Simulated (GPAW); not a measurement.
# ZrSi2P4 monolayer: work function by functional and basis, part 2 of 2

How far do functional and basis move the work function of ZrSi2P4 monolayer?

GPAW 26.7.0; GPAW, PAW setups; layer in a repeated cell with vacuum, relaxation of atoms and in-plane cell (the session's first sound run).

So far, upper work function (eV): step 3 (the slab's potential, PBE, GPAW) 5.58; step 4 (GPAW, PAW setups) 5.90; step 5 (revPBE) 5.50; step 6 (LDA) 5.79.

### Step 7. Self-consistent run: xc = "RPBE"

The same geometry under RPBE, to see how far the functional moves the levels against the vacuum.

Contents of run.py:

```python
import json
import numpy as np
from ase import Atoms
from gpaw import GPAW, PW

slab = Atoms(
    ['P', 'Si', 'P', 'Zr', 'P', 'Si', 'P'],
    positions=[
        [-0.00000, 0.00000, 9.00000],
        [-0.00000, 2.09945, 9.97579],
        [-0.00000, 2.09945, 12.22800],
        [0.00000, 0.00000, 13.77789],
        [-0.00000, 2.09945, 15.32779],
        [-0.00000, 2.09945, 17.57999],
        [0.00000, -0.00000, 18.55579]],
    cell=[[3.63636, -0.0, 0.0], [-1.81818, 3.14918, 0.0], [0.0, 0.0, 27.5558]],
    pbc=[True, True, False])

slab.calc = GPAW(mode=PW(400), xc='RPBE', kpts={'size': (9, 9, 1), 'gamma': True},
                 occupations={'name': 'fermi-dirac', 'width': 0.05}, nbands='200%',
                 convergence={'density': 1e-05}, maxiter=200,
                 poissonsolver={'dipolelayer': 'xy'},
                 symmetry={'tolerance': 1e-3}, txt='slab.txt')
result = {}
energy = slab.get_potential_energy()
fermi = slab.calc.get_fermi_level()
v = slab.calc.get_electrostatic_potential().mean((0, 1)) - fermi
n = slab.calc.get_pseudo_density().mean((0, 1))
L = slab.cell[2, 2]
z = np.arange(len(v)) * L / len(v)
low, high = slab.positions[:, 2].min(), slab.positions[:, 2].max()
below, above = np.interp([low - 6.8, high + 6.8], z, v)
slopes = [np.interp(x, z, np.gradient(v, z)) for x in (low - 6.8, high + 6.8)]
eps = np.array([[slab.calc.get_eigenvalues(k, s) for k in range(len(slab.calc.get_ibz_k_points()))]
                for s in range(slab.calc.get_number_of_spins())]) - fermi
top, bottom = eps[eps < 0].max(), eps[eps > 0].min()
dipole = slab.get_dipole_moment()[2]
print(f'energy {energy:.4f} eV, Fermi level {fermi:.4f} eV, dipole {dipole:.5f} e A')
print(f'potential 6.8 A off the faces, from the Fermi level: lower {below:.4f} eV, upper {above:.4f} eV')
print(f'slope of the potential there: lower {slopes[0]:.5f}, upper {slopes[1]:.5f} eV/A')
print(f'nearest levels on the mesh: {top:.4f} and {bottom:.4f} eV')
print('magnetic moment', round(slab.get_magnetic_moment(), 3))
result.update(energy=energy, fermi=fermi, dipole=dipole, below=below, above=above, slopes=slopes, edges=[top, bottom],
              z=z.tolist(), v=v.tolist(), n=n.tolist(), positions=slab.positions.tolist(),
              forces=slab.get_forces(apply_constraint=False).tolist(), moments=slab.get_magnetic_moments().tolist())
json.dump(result, open('result.json', 'w'))
```

Run with:

```console
$ OMP_NUM_THREADS=1 OPENBLAS_NUM_THREADS=1 python run.py
```

It took 79 s on 1 thread of Arm Neoverse V1, shared host; peak memory 0.26 GiB.

This step gave:

* dipole along the normal: -2.63e-4 e·Å
* levels nearest the Fermi level on the mesh: -0.04473, 0.06479 eV from the Fermi level
* upper work function: 5.502 eV
* lower work function: 5.498 eV

The upper face's work function is 5.502 eV, against 5.585 eV in the first plane-wave PBE run at this geometry.

### Step 8. OptPBE vdW: xc = "optPBE-vdW"

The same geometry under optPBE-vdW, to see how far the functional moves the levels against the vacuum (the van der Waals functionals take revPBE setups).

Edit run.py of step 7 so:

```diff
@@ -18,3 +18,3 @@
 
-slab.calc = GPAW(mode=PW(400), xc='RPBE', kpts={'size': (9, 9, 1), 'gamma': True},
+slab.calc = GPAW(mode=PW(400), xc='optPBE-vdW', kpts={'size': (9, 9, 1), 'gamma': True},
                  occupations={'name': 'fermi-dirac', 'width': 0.05}, nbands='200%',
```

Run time: 90 s. Hardware: 1 thread; peak memory 0.47 GiB.

Numbers from this step:

```yaml
levels_nearest_the_fermi_level_on_the_mesh: -0.06703, 0.07939 eV from the Fermi level
upper_work_function: 5.783 eV
lower_work_function: 5.779 eV
```

The upper face's work function is 5.783 eV, against 5.585 eV in the first plane-wave PBE run at this geometry.

### Step 9. Real-space grid: mode = "fd"

A real-space grid is a second complete basis, so it checks the plane-wave result.

Edit run.py of step 8 so:

```diff
@@ -3,3 +3,3 @@
 from ase import Atoms
-from gpaw import GPAW, PW
+from gpaw import GPAW
 
@@ -18,3 +18,3 @@
 
-slab.calc = GPAW(mode=PW(400), xc='optPBE-vdW', kpts={'size': (9, 9, 1), 'gamma': True},
+slab.calc = GPAW(mode='fd', h=0.18, xc='PBE', kpts={'size': (9, 9, 1), 'gamma': True},
                  occupations={'name': 'fermi-dirac', 'width': 0.05}, nbands='200%',
```

Wall time 3.3 min (1 thread); peak memory 0.69 GiB.

This step gave:

* dipole along the normal: -2.68e-4 e·Å
* levels nearest the Fermi level on the mesh: -0.02222, 0.04238 eV from the Fermi level
* upper work function: 5.585 eV
* lower work function: 5.581 eV

The upper face's work function is 5.585 eV, against 5.585 eV in the first plane-wave PBE run at this geometry.

### Step 10. Atomic orbitals: mode = "lcao"

Atom-centred orbitals end a few angstrom from the surface, which tests how much the density's tail matters.

Edit run.py of step 9 so:

```diff
@@ -18,4 +18,4 @@
 
-slab.calc = GPAW(mode='fd', h=0.18, xc='PBE', kpts={'size': (9, 9, 1), 'gamma': True},
-                 occupations={'name': 'fermi-dirac', 'width': 0.05}, nbands='200%',
+slab.calc = GPAW(mode='lcao', basis='dzp', h=0.18, xc='PBE', kpts={'size': (9, 9, 1), 'gamma': True},
+                 occupations={'name': 'fermi-dirac', 'width': 0.05}, nbands='120%',
                  convergence={'density': 1e-05}, maxiter=200,
```

Elapsed: 1.9 min, on 1 thread; peak memory 0.33 GiB.

Numbers from this step:

```yaml
levels_nearest_the_fermi_level_on_the_mesh: -0.008860, 0.03453 eV from the Fermi level
upper_work_function: 5.361 eV
lower_work_function: 5.357 eV
```

The electrostatic potential energy of an electron (without an applied field's), less the Fermi level, planar mean oscillates, so the rows of the table below give means over windows of 1.72 Å about each position, cut where the curve ends. Its maxima inside the range that stand out by 2 % of the span (Å: eV): 9.5: -10.8, 11.1: 2.23, 12.9: -4.64, 14.7: -4.64, 16.4: 2.23, 18.0: -10.8. Its minima: 9.1: -13.6, 9.9: -11.8, 12.2: -10.9, 13.8: -17.4, 15.3: -10.9, 17.7: -11.8, 18.5: -13.6.

Table of electrostatic potential energy of an electron (without an applied field's), less the Fermi level, planar mean by z; means over each step:

z (Å), electrostatic potential energy of an electron (without an applied field's), less the Fermi level, planar mean (eV) and a bar from the least value:
```
     0.86        5.4 ##############################
     2.58        5.4 ##############################
     4.30        5.4 ##############################
     6.02        5.4 ##############################
     7.74        3.0 ##########################
     9.46      -10.9 
    11.18       -1.3 ##################
    12.90       -9.4 ###
    14.62       -9.5 ###
    16.34       -1.3 ##################
    18.06      -11.0 
    19.78        2.8 #########################
    21.50        5.4 ##############################
    23.22        5.4 ##############################
    24.94        5.4 ##############################
    26.66        5.4 ##############################
```

The upper face's work function is 5.361 eV, against 5.585 eV in the first plane-wave PBE run at this geometry.

### Step 11. All levels side by side

Times are for 1 thread of Arm Neoverse V1, shared host. The runs compared:

```
no.         run  upper work function (eV)  lower work function (eV)     time  memory (GiB)
  1          pw                     5.585                     5.580     77 s          0.26
  2     vdW DF2                     5.895                     5.891     87 s          0.47
  3      revPBE                     5.499                     5.495     78 s          0.26
  4         LDA                     5.792                     5.788     75 s          0.26
  5        RPBE                     5.502                     5.498     79 s          0.26
  6  optPBE vdW                     5.783                     5.779     90 s          0.47
  7          fd                     5.585                     5.581  3.3 min          0.69
  8        lcao                     5.361                     5.357  1.9 min          0.33
```

### Step 12. Side by side

Results and costs are gathered.

This step: comparison of work functions, dipole and cost (GPAW 26.7.0).

Ladder, by row:

```
      step  code  work function, upper (eV)  work function, lower (eV)  dipole (e Å)  wall time (s)  peak memory (GiB)  threads
        pw  GPAW                      5.585                       5.58      -2.63e-4          76.98               0.26        1
   vdW-DF2  GPAW                      5.895                      5.891      -2.64e-4          87.41               0.47        1
    revPBE  GPAW                      5.499                      5.495      -2.63e-4          77.84               0.26        1
       LDA  GPAW                      5.792                      5.788      -2.64e-4          74.75               0.26        1
      RPBE  GPAW                      5.502                      5.498      -2.63e-4          78.52               0.26        1
optPBE-vdW  GPAW                      5.783                      5.779      -2.63e-4          89.97               0.47        1
        fd  GPAW                      5.585                      5.581      -2.68e-4          196.1               0.69        1
      lcao  GPAW                      5.361                      5.357      -2.68e-4            114               0.33        1
```

### Step 13. Summary of results

```json
{
 "work function, both faces": "5.58 eV",
 "dipole along the normal": "-2.6e-4 e Å"
}
```

In words: With plane waves and PBE the work function is 5.58 eV on the upper face and 5.58 eV on the lower. Over the sound runs of the table the upper face's work function spans 5.361 (lcao) to 5.895 eV (vdW-DF2). Atomic orbitals miss the plane-wave value by -0.22 eV, since they describe the tail of the density in the vacuum poorly. The starting lattice was a guess from atomic radii; the relaxation moved it by 4 %. The small printed dipole stands for a step of 4.2 meV from the lower to the upper face, and the probes find 4.2 meV; values this small are near the numerical noise of both. The layer's cell and atoms come from the relaxation; spin-orbit coupling and temperature are left out.

[Logs are printed without paths, hosts, clocks, repeated set-up lines and the standing remarks that a program may print on its own settings, such as how far it seeks lower states.]

[Hosts, paths, dates, database ids (printed as entryN), source tags and the programs' standing remarks are cut or masked in the printed files.]
